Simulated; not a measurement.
# λ, α²F and ρ(T) of PdPt in the L11 ordering

Wanted: the electron–phonon coupling λ, α²F(ω) and the phonon-limited resistivity of PdPt in the L11 ordering, on meshes from cheap to dear.

Main program and level: unnamed code; DFT PBEsol, scalar-relativistic, plane waves, PAW.

The structure was built from a prototype and need not be the compound's stable phase.

## (1) The structure

The structure is trigonal, space group R-3m (No. 166). The conventional cell has a = 2.761 Å, b = 2.761 Å, c = 13.528 Å, α = 90.00°, β = 90.00°, γ = 120.00°. Nearest to Pd lie 6 Pt at 2.76 Å and 6 Pd at 2.76 Å. Nearest to Pt lie 6 Pd at 2.76 Å and 6 Pt at 2.76 Å. Farther neighbours are not listed.

## (2) Relaxation

Lattice constant and positions set the bands and the force constants, so the cell is relaxed first.

Input file input.yaml:

```yaml
crystal:
  lattice:
    - [3.90506, 1.95253, 1.95253]
    - [1.95253, 3.90506, 1.95253]
    - [1.95253, 1.95253, 3.90506]
  atoms:
    - { symbol: Pd, position: [0.0, 0.0, 0.0] }
    - { symbol: Pt, position: [0.5, 0.5, 0.5] }
kpoints:
  mp_grid: { grid: [12, 12, 12] }
hamiltonian:
  xc: pbesol
scf:
  occupations: { method: gaussian, width: 0.1 }
output:
  forces: true
  stress: true
  eigenvalues: true
  write_density: true
  write_potential: true
  elf: true
  volumetric_format: npy
relax:
  adjacent_minimum: "off"
  f_tol: 0.005
  max_steps: 80
  cell: { stress_tol: 0.05 }
```

Run with:

```bash
$ dft run input.yaml --threads 4 --pin off --max-ram 8192MiB --backend cpu --events-out ev --progress --plain --runs-dir out
```

Numbers of over 12 decimals in the logs are rounded to 6 here.

Log:

```text
basis.fft_grid_basis auto: the FFT boxes are laid along the combinations [[1, -1, 0], [0, 1, 0], [0, -1, 1]] of the cell's own vectors, 2.761, 4.783 and 2.761 Å long. The dense box has 20×32×20 points. Along the cell's own vectors, as sized, it would have 32×32×32, 2.56 times as many. Of the 12 symmetry operations that the crystal satisfies within crystal.symmetry.tolerance (time reversal apart; of a slab, those that [...]
Engine: dft, aarch64-unknown-linux-gnu
Pseudopotentials: kind: paw
Pseudopotential: Pd, paw, valence charge 18, recommended cutoff 420 eV (normal), Pd.paw
Pseudopotential: Pt, paw, valence charge 18, recommended cutoff 420 eV (normal), Pt.paw
Functional definition: PBEsol
  exchange = pbesol_x
  correlation = pbesol_c
Crystal: 2 atoms, lattice volume = 29.775 Å³
Basis set: ecut = 420 eV, 555 PW (Γ), FFT grids on a1−a2, a2, −a2+a3, exchange–correlation on 40×64×40 points (8 copies of the dense FFT grid, shifted against one another)
Bands: 22, of which v1, the nominal top of the filled ones, is band 18 counted from 1 (17 counted from 0)
Symmetry: 12 space group operations
Space group: R-3m (ITA 166), of the structure as read, at distance tolerance 3.1e-5 Å
k-points: 189 of 1728
Non-local potential: Pd, projectors of the file, l = 0: 2, l = 1: 2, l = 2: 2, l = 3: 1
Non-local potential: Pt, projectors of the file, l = 0: 3, l = 1: 2, l = 2: 2, l = 3: 1
PAW form: soft (Blöchl's): semilocal exchange-correlation on the pseudo side does not see the compensation charge
PAW frozen core: Pd, regenerated for the run's functional, and the local potential with it (the file was generated under x = pbe(κ = 0.804, μ = 0.219515), c = pbe(β = 0.066725))
PAW frozen core: Pt, regenerated for the run's functional, and the local potential with it (the file was generated under x = pbe(κ = 0.804, μ = 0.219515), c = pbe(β = 0.066725))
PAW one-centre angular grid: Pd, 590 points (default); XC on 64 Gauss nodes
PAW one-centre angular grid: Pt, 590 points (default); XC on 64 Gauss nodes
Initial density: superposition of atomic densities (neutral atoms: chi_scale 0, normalization atom), corrected by the library's trained network
Initial wavefunctions: pseudopotential atomic-orbital guess
Functional: x = pbesol(κ = 0.804, μ = 0.123457), c = pbesol(β = 0.046)
SCF iter   1: F=—  HF=-19290.569731 eV  |F-HF|=—  |Δ(HF+E_count)|=         —  Δρ=1.11e-2  dr2=3.26e-2  ethr=1.77e-3  ⟨swp⟩=5.1  Hψ=16986  notcnv=0
preconditioner: auto → Kerker (q_TF=auto, 2.816 Å⁻¹)  [metal: Δε(μ)=0.003 eV  Ē_g=9.479 eV  σ=0.100 eV  W_gap=0.01  n_scr=16 (ndim 8)  ℏωp=30.4 eV  f_vac=0.000  D(μ)=4.27/eV (n_scr^D=60)]
SCF iter   2: F=—  HF=-19290.564538 eV  |F-HF|=—  |Δ(HF+E_count)|=   5.19e-3  Δρ=4.51e-3  dr2=4.99e-3  ethr=9.04e-5  ⟨swp⟩=1.4  Hψ=6273  notcnv=0
SCF iter   3: F=—  HF=-19290.563248 eV  |F-HF|=—  |Δ(HF+E_count)|=   1.29e-3  Δρ=8.41e-4  dr2=1.56e-4  ethr=1.39e-5  ⟨swp⟩=2.2  Hψ=5722  notcnv=0
SCF iter   4: F=—  HF=-19290.563218 eV  |F-HF|=—  |Δ(HF+E_count)|=   3.07e-5  Δρ=1.79e-4  dr2=1.00e-5  ethr=4.33e-7  ⟨swp⟩=2.1  Hψ=5408  notcnv=0
SCF iter   5: F=—  HF=-19290.563225 eV  |F-HF|=—  |Δ(HF+E_count)|=   7.14e-6  Δρ=4.97e-5  dr2=1.28e-6  ethr=2.78e-8  ⟨swp⟩=1.0  Hψ=4164  notcnv=0
SCF iter   6: F=-19290.563225 eV  HF=-19290.563225 eV  |F-HF|=3.01e-8  |Δ(HF+E_count)|=   1.18e-7  Δρ=9.61e-6  dr2=4.24e-8  ethr=2.78e-10  ⟨swp⟩=6.0  Hψ=24803  notcnv=0
SCF 1 converged in 6 iterations: F = -19290.563225 eV  dr2 = 4.24e-8
  greatest PAW one-centre occupation: 1.000 electrons in one spin orbital (limit 2), on the Pt atom at site 1 (counted from 0), in its partial waves of l = 0
relax step   1: F+E_penalty+E_count = -19290.56322461 eV  Δ(F+E_penalty+E_count) = +0.000e0 eV  max|allowed force component| = 5.806e-28 eV/Å  Δτ_max = 0.0000 Å  P = -2.341 GPa  Ω = 29.775 Å³  (6 SCF iters, dr2 threshold 1.00e-7 eV, accepted)
Crystal: 2 atoms, lattice volume = 29.105 Å³
Initial density: handed on by an earlier stage of this run
Initial wavefunctions: those handed on with the density
iter 1 solved again at ethr=5.83e-6 eV; its pass at ethr=3.10e-3 eV (dr2=2.10e-3 eV) is discarded
SCF iter   1: F=—  HF=-19290.562841 eV  |F-HF|=—  |Δ(HF+E_count)|=         —  Δρ=3.10e-3  dr2=1.80e-3  ethr=5.83e-6  ⟨swp⟩=1.1  Hψ=20552  notcnv=0
preconditioner: auto → Kerker (q_TF=auto, 2.827 Å⁻¹)  [metal: Δε(μ)=0.000 eV  Ē_g=9.727 eV  σ=0.100 eV  W_gap=0.00  n_scr=16 (ndim 8)  ℏωp=30.8 eV  f_vac=0.000  D(μ)=4.02/eV (n_scr^D=60)]
SCF iter   2: F=—  HF=-19290.562576 eV  |F-HF|=—  |Δ(HF+E_count)|=   2.65e-4  Δρ=1.55e-3  dr2=4.76e-4  ethr=5.00e-6  ⟨swp⟩=1.0  Hψ=4158  notcnv=0
SCF iter   3: F=—  HF=-19290.562486 eV  |F-HF|=—  |Δ(HF+E_count)|=   9.07e-5  Δρ=2.65e-4  dr2=2.33e-5  ethr=1.32e-6  ⟨swp⟩=1.4  Hψ=4879  notcnv=0
SCF iter   4: F=—  HF=-19290.562484 eV  |F-HF|=—  |Δ(HF+E_count)|=   1.45e-6  Δρ=5.63e-5  dr2=5.77e-7  ethr=6.47e-8  ⟨swp⟩=1.0  Hψ=4158  notcnv=0
iter 5 did not close the SCF: its close was put off for the readings that it lacked (scf_convergence_deferred on its scf_iter line)
SCF iter   5: F=-19290.562484 eV  HF=-19290.562484 eV  |F-HF|=1.35e-7  |Δ(HF+E_count)|=   2.36e-8  Δρ=1.91e-5  dr2=1.89e-7  ethr=1.60e-9  ⟨swp⟩=2.7  Hψ=7424  notcnv=0
SCF iter   6: F=-19290.562484 eV  HF=-19290.562484 eV  |F-HF|=5.24e-9  |Δ(HF+E_count)|=   1.60e-8  Δρ=4.16e-6  dr2=7.12e-9  ethr=5.25e-10  ⟨swp⟩=6.0  Hψ=23605  notcnv=0
SCF 2 converged in 6 iterations: F = -19290.562484 eV  dr2 = 7.12e-9
relax step   2: F+E_penalty+E_count = -19290.56248411 eV  Δ(F+E_penalty+E_count) = +7.405e-4 eV  max|allowed force component| = 2.861e-28 eV/Å  Δτ_max = 0.0000 Å  P = +3.371 GPa  Ω = 29.105 Å³  energy of the carried Pulay correction = +2.324e-4 eV  (6 SCF iters, dr2 threshold 2.00e-7 eV, rejected (line search))
Crystal: 2 atoms, lattice volume = 29.494 Å³
iter 1 solved again at ethr=2.03e-6 eV; its pass at ethr=3.10e-3 eV (dr2=7.29e-4 eV) is discarded
SCF iter   1: F=—  HF=-19290.566319 eV  |F-HF|=—  |Δ(HF+E_count)|=         —  Δρ=1.59e-3  dr2=7.34e-4  ethr=2.03e-6  ⟨swp⟩=1.0  Hψ=20519  notcnv=0
preconditioner: auto → Kerker (q_TF=auto, 2.820 Å⁻¹)  [metal: Δε(μ)=0.003 eV  Ē_g=9.611 eV  σ=0.100 eV  W_gap=0.02  n_scr=16 (ndim 8)  ℏωp=30.6 eV  f_vac=0.000  D(μ)=4.08/eV (n_scr^D=60)]
SCF iter   2: F=—  HF=-19290.566244 eV  |F-HF|=—  |Δ(HF+E_count)|=   7.54e-5  Δρ=8.39e-4  dr2=2.02e-4  ethr=2.03e-6  ⟨swp⟩=1.0  Hψ=4158  notcnv=0
SCF iter   3: F=—  HF=-19290.566213 eV  |F-HF|=—  |Δ(HF+E_count)|=   3.07e-5  Δρ=1.44e-4  dr2=9.30e-6  ethr=5.61e-7  ⟨swp⟩=1.0  Hψ=4158  notcnv=0
SCF iter   4: F=—  HF=-19290.566213 eV  |F-HF|=—  |Δ(HF+E_count)|=   1.85e-7  Δρ=3.21e-5  dr2=2.90e-7  ethr=2.58e-8  ⟨swp⟩=1.0  Hψ=4158  notcnv=0
SCF iter   5: F=—  HF=-19290.566213 eV  |F-HF|=—  |Δ(HF+E_count)|=   6.71e-8  Δρ=9.63e-6  dr2=5.76e-8  ethr=8.05e-10  ⟨swp⟩=2.3  Hψ=6057  notcnv=0
SCF iter   6: F=—  HF=-19290.566213 eV  |F-HF|=—  |Δ(HF+E_count)|=   5.64e-9  Δρ=2.20e-6  dr2=1.52e-9  ethr=1.60e-10  ⟨swp⟩=1.0  Hψ=4158  notcnv=0
SCF iter   7: F=—  HF=-19290.566213 eV  |F-HF|=—  |Δ(HF+E_count)|=  5.46e-11  Δρ=4.53e-7  dr2=5.86e-11  ethr=4.22e-12  ⟨swp⟩=1.0  Hψ=4167  notcnv=0
SCF iter   8: F=-19290.566213 eV  HF=-19290.566213 eV  |F-HF|=3.64e-12  |Δ(HF+E_count)|=  7.28e-12  Δρ=1.30e-7  dr2=4.26e-12  ethr=1.00e-12  ⟨swp⟩=5.0  Hψ=17112  notcnv=0
SCF 3 converged in 8 iterations: F = -19290.566213 eV  dr2 = 4.26e-12
relax step   3: F+E_penalty+E_count = -19290.56621311 eV  Δ(F+E_penalty+E_count) = -2.988e-3 eV  max|allowed force component| = 4.628e-29 eV/Å  Δτ_max = 0.0000 Å  P = -0.044 GPa  Ω = 29.494 Å³  energy of the carried Pulay correction = +9.699e-5 eV  (8 SCF iters, accepted)
[...]
relax step   4: F+E_penalty+E_count = -19290.56632222 eV  Δ(F+E_penalty+E_count) = -1.091e-4 eV  max|allowed force component| = 5.469e-29 eV/Å  Δτ_max = 0.0000 Å  P = +0.133 GPa  Ω = 29.474 Å³  energy of the carried Pulay correction = +1.042e-4 eV  (6 SCF iters, dr2 threshold 2.00e-7 eV, accepted)
[...]
relax step   5: F+E_penalty+E_count = -19290.56635687 eV  Δ(F+E_penalty+E_count) = -3.465e-5 eV  max|allowed force component| = 1.010e-28 eV/Å  Δτ_max = 0.0000 Å  P = -0.000 GPa  Ω = 29.491 Å³  energy of the carried Pulay correction = +9.854e-5 eV  (6 SCF iters, dr2 threshold 2.00e-7 eV, accepted)
Basis set: ecut = 420 eV, 555 PW (Γ), FFT grids on a1−a2, a2, −a2+a3, exchange–correlation on 40×72×40 points (8 copies of the dense FFT grid, shifted against one another)
Initial wavefunctions: pseudopotential atomic-orbital guess (no wavefunctions were taken with the density)
iter 1 solved again at ethr=7.27e-9 eV; its pass at ethr=3.10e-3 eV (dr2=2.62e-6 eV) is discarded
SCF iter   1: F=—  HF=-19290.566247 eV  |F-HF|=—  |Δ(HF+E_count)|=         —  Δρ=2.71e-5  dr2=3.66e-8  ethr=7.27e-9  ⟨swp⟩=4.0  Hψ=29716  notcnv=0
preconditioner: auto → Kerker (q_TF=auto, 2.821 Å⁻¹)  [metal: Δε(μ)=0.005 eV  Ē_g=9.605 eV  σ=0.100 eV  W_gap=0.03  n_scr=16 (ndim 8)  ℏωp=30.6 eV  f_vac=0.000  D(μ)=4.08/eV (n_scr^D=60)]
SCF iter   2: F=—  HF=-19290.566246 eV  |F-HF|=—  |Δ(HF+E_count)|=   3.31e-7  Δρ=1.36e-5  dr2=8.81e-9  ethr=1.02e-10  ⟨swp⟩=2.4  Hψ=7576  notcnv=0
SCF iter   3: F=—  HF=-19290.566246 eV  |F-HF|=—  |Δ(HF+E_count)|=   2.60e-9  Δρ=2.05e-6  dr2=2.33e-10  ethr=2.45e-11  ⟨swp⟩=3.0  Hψ=7590  notcnv=0
iter 4 did not close the SCF: its close was put off for the readings that it lacked (scf_convergence_deferred on its scf_iter line)
SCF iter   4: F=-19290.566246 eV  HF=-19290.566246 eV  |F-HF|=1.09e-11  |Δ(HF+E_count)|=  1.06e-10  Δρ=2.61e-7  dr2=1.03e-11  ethr=1.00e-12  ⟨swp⟩=2.0  Hψ=7060  notcnv=0
iter 5 did not close the SCF: its close was put off for the readings that it lacked (scf_convergence_deferred on its scf_iter line)
SCF iter   5: F=-19290.566246 eV  HF=-19290.566246 eV  |F-HF|=3.64e-12  |Δ(HF+E_count)|=  3.64e-12  Δρ=5.90e-8  dr2=6.75e-13  ethr=1.00e-12  ⟨swp⟩=1.0  Hψ=4158  notcnv=0
iter 6 did not close the SCF: its close was put off for the readings that it lacked (scf_convergence_deferred on its scf_iter line)
SCF iter   6: F=-19290.566246 eV  HF=-19290.566246 eV  |F-HF|=1.46e-11  |Δ(HF+E_count)|=  7.28e-12  Δρ=9.79e-9  dr2=4.61e-14  ethr=1.00e-12  ⟨swp⟩=1.0  Hψ=4158  notcnv=0
iter 7 did not close the SCF: its close was put off for the readings that it lacked (scf_convergence_deferred on its scf_iter line)
SCF iter   7: F=-19290.566246 eV  HF=-19290.566246 eV  |F-HF|=3.64e-12  |Δ(HF+E_count)|=  7.28e-12  Δρ=2.53e-9  dr2=2.69e-15  ethr=1.00e-12  ⟨swp⟩=1.0  Hψ=4158  notcnv=0
SCF iter   8: F=-19290.566246 eV  HF=-19290.566246 eV  |F-HF|=3.64e-12  |Δ(HF+E_count)|=    0.00e0  Δρ=3.99e-10  dr2=5.28e-17  ethr=1.00e-12  ⟨swp⟩=1.9  Hψ=10023  notcnv=0
SCF 6 converged in 8 iterations: F = -19290.566246 eV  dr2 = 5.28e-17
relax step   6: F+E_penalty+E_count = -19290.56624619 eV  Δ(F+E_penalty+E_count) = +1.107e-4 eV  max|allowed force component| = 6.495e-29 eV/Å  Δτ_max = 0.0000 Å  P = +0.005 GPa  Ω = 29.491 Å³  stress off target by 8.05e-3 GPa  SCF on the basis re-selected at this cell (its energy is not comparable with the rows above)  (8 SCF iters)
basis re-selected at this cell: Δ(F+E_penalty+E_count) = +1.107e-4 eV, ΔP = +0.005 GPa vs the last step (what re-selecting the basis moved, of the pressure what is left beyond the Pulay correction that the steps carried, after the strain that the cell walked since its last selection, with what the two solves' SCF thresholds leave and, on support functions, any second-order correction that the steps lacked; it is no measure of the basis error at this ecutwfc). The dense FFT grid was sized anew with the basis: this SCF ran on 20×36×20 points, the steps before it on 20×32×20, so part of this shift can come from that change (see relax.cell in the input reference). [rest of the remark cut]
SCF converged after 8 iterations
Free energy (F): -19290.566246 eV
Harris-Foulkes:  -19290.566246 eV  (|F-HF|=3.64e-12)
Internal energy: -19290.545861 eV  (E = F + TS)
E sigma→0 (E₀):  -19290.556054 eV
Entropy (-TS):   -0.020385 eV (-10.192 meV/atom)
Fermi energy:    21.774788 eV
--- Per-component energies (eV) ---
  E_band       = -260.529002
  E_kinetic    = 1151.542058
  E_local      = -3180.727698  (includes V_loc(G=0)·N_el)
  E_nonlocal   = 422.100860
  E_hartree    = 1240.584261
  E_xc         = -428.377445
  E_vxc        = -514.062030  (∫ρ·V_xc dr)
  E_paw        = -13001.102071  (= ΣΔE_a)
  E_vpaw       = -620.551119  (= ΣTr[D̂ρ^β])
  E_aug_tail   = 0.000404  (compensation charges beyond the density's cutoff)
  E_ewald      = -5495.155737
  E_core_change = 0.589505  (= ΣΔE_core)
  E_smearing   = -0.020385  (= −TS)
  E_closure    = -0.000000  (closes the sum)
  Σ components = -19290.566246   (vs F -19290.566246, Δ=0.00e0)
--- Forces (eV/Å), atoms counted from 1 ---
  atom   1  Pd    -0.00000000     0.00000000     0.00000000
  atom   2  Pt     0.00000000     0.00000000     0.00000000
  max |Σ_I F_I| component: 1.51e-28 eV/Å
--- Stress (GPa, compression-positive) ---
        0.005087       0.001481       0.001481
        0.001481       0.005087       0.001481
        0.001481       0.001481       0.005087
  P = ⅓ Tr σ = 0.0051 GPa (0.051 kbar)
--- Band table (eV; the first three rows and the last of 189) ---
  k-point 0: bands = [... 14 lower, 18.6533, 20.3432, 20.3432, 21.7864, 21.7864, 21.8428, 28.3726, 36.7196]
  k-point 1: bands = [... 14 lower, 18.7650, 20.2128, 20.3722, 20.4041, 21.7082, 23.4304, 28.3833, 37.0928]
  k-point 2: bands = [... 14 lower, 19.0833, 19.3014, 19.9158, 20.4951, 21.4995, 25.0420, 28.5805, 37.1307]
  k-point 188: bands = [... 14 lower, 19.0508, 19.0508, 20.4811, 20.4811, 20.6068, 20.6068, 35.1186, 36.0088]
--- Relaxed structure (5 steps of the walk, 4 accepted, 1 SCFs on fresh bases) ---
  F+E_penalty+E_count = -19290.56624619 eV   max|allowed force component| = 6.495e-29 eV/Å   (the final SCF, on the basis selected at the relaxed cell)
  cell:  # Å, volume = 29.4907 Å³
    - [3.904283, 1.963803, 1.963803]
    - [1.963803, 3.904283, 1.963803]
    - [1.963803, 1.963803, 3.904283]
  atoms:
    - { symbol: Pd, position: [0, 0, 0] }
    - { symbol: Pt, position: [0.500000, 0.500000, 0.500000] }
```

Run time: 9 s. Hardware: 4 threads of Arm Neoverse V2, shared host; peak memory 0.42 GiB.

Relaxation path:

```tsv
step	energy less that of the first step (eV)	largest force component (eV/Å)	pressure (GPa)	volume (Å³)
1	0.0000	0.0000	-2.34	29.78
2	0.0007	0.0000	3.37	29.10
3	-0.0030	0.0000	-0.04	29.49
4	-0.0031	0.0000	0.13	29.47
5	-0.0031	0.0000	0.00	29.49
6*	-0.0030	0.0000	0.01	29.49
```

Relaxation steps marked * repeat the geometry before them on a plane-wave basis chosen anew for their cell, so energy and pressure can jump there. Relaxation step 2 was tried and not accepted.

Forces are held to the 12 operations that the run works with; a distortion that breaks them can't arise in this run.

```tsv
conventional cell, symmetrised	before	after	change
a (Å)	2.761	2.744	-0.6 %
b (Å)	2.761	2.744	-0.6 %
c (Å)	13.528	13.565	+0.3 %
volume (Å³/atom)	14.89	14.75	-1.0 %
```

The relaxed structure:

```xyz
2
Lattice="3.9043 1.9638 1.9638 1.9638 3.9043 1.9638 1.9638 1.9638 3.9043" Properties=species:S:1:pos:R:3 pbc="T T T"
Pd    0.0000    0.0000    0.0000
Pt    3.9159    3.9159    3.9159
```

Numbers from this step:

* pressure: 0.005087 GPa
* volume per atom: 14.75 Å³
* metallic on mesh: yes
* gap on the k-mesh: 0 eV

Electrostatic potential energy in the ac plane of the conventional cell at fractional y = 0.000, with atoms of Pd and Pt within 0.2 Å of it. With pseudopotentials it is smooth inside the atoms' cores, unlike the true potential.

Values in eV, 24 rows by 14 columns, each cell a mean:
```
-38 -34 -25 -10   5  17  21  22  21  15   1 -14 -27 -35
  6   7  11  17  20  22  23  23  23  22  20  15  11   7
 23  23  22  21  20  18  16  16  17  18  20  22  23  23
 23  22  21  17  10   1  -6  -8  -5   3  12  18  21  23
 24  23  21  18  13   6   0  -2   1   7  14  19  22  23
 25  25  24  23  22  20  19  19  19  21  22  24  24  25
 25  25  24  23  21  19  17  17  18  20  22  23  24  25
 24  23  22  19  13   7   1  -1   2   8  15  20  22  24
 24  23  22  20  16  10   6   4   7  11  17  21  23  24
 21  21  22  22  22  22  21  21  21  22  22  22  21  21
-17 -14  -6   6  15  20  22  23  22  20  13   3  -7 -15
-47 -46 -44 -30  -7  11  19  21  18   9 -13 -35 -45 -46
-45 -43 -38 -22   0  14  20  21  19  12  -6 -27 -39 -44
  0   2   8  14  19  22  23  23  23  21  18  13   7   2
 23  23  23  22  21  20  18  18  18  20  21  22  23  23
 24  23  22  19  13   7   1  -1   2   8  15  20  22  23
 24  24  23  20  16  10   6   4   6  11  17  21  23  24
 25  25  25  24  22  21  20  20  20  21  23  24  25  25
 25  24  24  22  20  18  15  15  16  18  21  23  24  25
 23  22  21  17  10   1  -6  -8  -5   3  12  18  21  23
 23  23  21  18  13   6   0  -2   1   7  14  19  22  23
 22  22  22  22  21  21  20  20  20  21  22  22  22  22
 -7  -5   1  10  17  21  23  24  23  21  16   8   0  -5
-45 -42 -32 -16   1  14  21  22  20  13  -4 -20 -35 -43
```
Columns run along a (2.7 Å; values clipped at the 3rd and 97th percentile), rows up along c (13.6 Å), edges of the conventional cell, whose origin can differ from the input's. Atoms in or near the plane, at fractional coordinates: Pd at (0.00, 0.00), Pt at (0.00, 0.50).

Valence density in the ac plane of the conventional cell at fractional y = 0.000, with atoms of Pd and Pt within 0.2 Å of it. It is the smooth field of the valence electrons, not physical close to the nuclei.

Ten steps, logarithmic in the rise over the least value, from '0' (0 e/Å³) to '9' (12 e/Å³), each cell a mean:
```
99874311235789
54432111112345
11122233322111
11234455543221
11223455543211
00011222221100
00012223221100
01123455543211
11123445443211
22211122111122
66643211123566
99875322246889
98875322235789
55432111122345
11112222222111
11123455543211
00123444433210
00011222211000
00112233322110
11234455543221
11223455543221
11112222221111
76542111123466
99975321236899
```
Columns run along a (2.7 Å), rows up along c (13.6 Å), edges of the conventional cell, whose origin can differ from the input's. Atoms in or near the plane, at fractional coordinates: Pd at (0.00, 0.00), Pt at (0.00, 0.50).

ELF in the ac plane of the conventional cell at fractional y = 0.000, with atoms of Pd and Pt within 0.2 Å of it. It is the smooth field of the valence electrons, not physical close to the nuclei.

Values, 24 rows by 14 columns, each cell a mean:
```
0.43 0.46 0.49 0.46 0.35 0.25 0.20 0.20 0.21 0.26 0.38 0.47 0.49 0.45
0.32 0.32 0.29 0.25 0.22 0.21 0.21 0.22 0.21 0.21 0.23 0.26 0.29 0.32
0.22 0.23 0.23 0.24 0.26 0.28 0.30 0.30 0.30 0.28 0.25 0.24 0.23 0.23
0.26 0.26 0.26 0.27 0.31 0.37 0.41 0.43 0.41 0.36 0.30 0.27 0.26 0.26
0.23 0.24 0.25 0.26 0.30 0.34 0.37 0.38 0.37 0.34 0.30 0.26 0.24 0.23
0.16 0.17 0.19 0.21 0.24 0.25 0.27 0.27 0.27 0.25 0.23 0.21 0.19 0.17
0.15 0.15 0.17 0.18 0.21 0.23 0.24 0.24 0.23 0.22 0.20 0.18 0.16 0.15
0.19 0.19 0.19 0.23 0.28 0.34 0.38 0.39 0.37 0.33 0.26 0.21 0.19 0.19
0.22 0.21 0.20 0.21 0.25 0.31 0.36 0.38 0.35 0.30 0.24 0.20 0.21 0.22
0.26 0.26 0.25 0.24 0.22 0.21 0.21 0.21 0.21 0.21 0.22 0.24 0.26 0.26
0.46 0.45 0.43 0.37 0.30 0.26 0.24 0.23 0.24 0.26 0.32 0.39 0.44 0.46
0.66 0.66 0.64 0.56 0.42 0.32 0.28 0.29 0.28 0.33 0.45 0.58 0.65 0.66
0.64 0.63 0.60 0.52 0.39 0.30 0.27 0.27 0.27 0.31 0.42 0.54 0.61 0.63
0.37 0.37 0.35 0.31 0.27 0.24 0.22 0.21 0.22 0.24 0.28 0.32 0.35 0.37
0.25 0.24 0.23 0.22 0.21 0.22 0.23 0.24 0.23 0.22 0.21 0.22 0.24 0.24
0.21 0.20 0.20 0.21 0.27 0.34 0.40 0.42 0.39 0.33 0.26 0.21 0.20 0.21
0.18 0.18 0.18 0.21 0.25 0.30 0.33 0.34 0.33 0.30 0.25 0.21 0.18 0.18
0.15 0.15 0.17 0.18 0.20 0.22 0.23 0.23 0.23 0.22 0.20 0.18 0.16 0.15
0.18 0.19 0.21 0.23 0.26 0.28 0.29 0.30 0.29 0.27 0.25 0.23 0.20 0.19
0.25 0.25 0.26 0.28 0.32 0.37 0.40 0.41 0.39 0.35 0.30 0.26 0.25 0.25
0.26 0.26 0.26 0.27 0.30 0.35 0.39 0.41 0.38 0.34 0.29 0.26 0.26 0.26
0.22 0.22 0.22 0.23 0.24 0.25 0.26 0.27 0.26 0.25 0.24 0.23 0.22 0.22
0.40 0.39 0.36 0.31 0.24 0.21 0.20 0.20 0.20 0.21 0.26 0.32 0.37 0.40
0.35 0.42 0.49 0.49 0.39 0.27 0.21 0.20 0.21 0.29 0.42 0.50 0.48 0.40
```
Columns run along a (2.7 Å), rows up along c (13.6 Å), edges of the conventional cell, whose origin can differ from the input's. Atoms in or near the plane, at fractional coordinates: Pd at (0.00, 0.00), Pt at (0.00, 0.50).

The largest force is now zero by symmetry and the largest stress component 0.0051 GPa.

(Part 1 of 4 ends here.)

[Logs are printed without paths, hosts, clocks, repeated set-up lines and the standing remarks that a program may print on its own settings, such as how far it seeks lower states.]

[Hosts, paths, dates, database ids (printed as entryN), source tags and the programs' standing remarks are cut or masked in the printed files.]
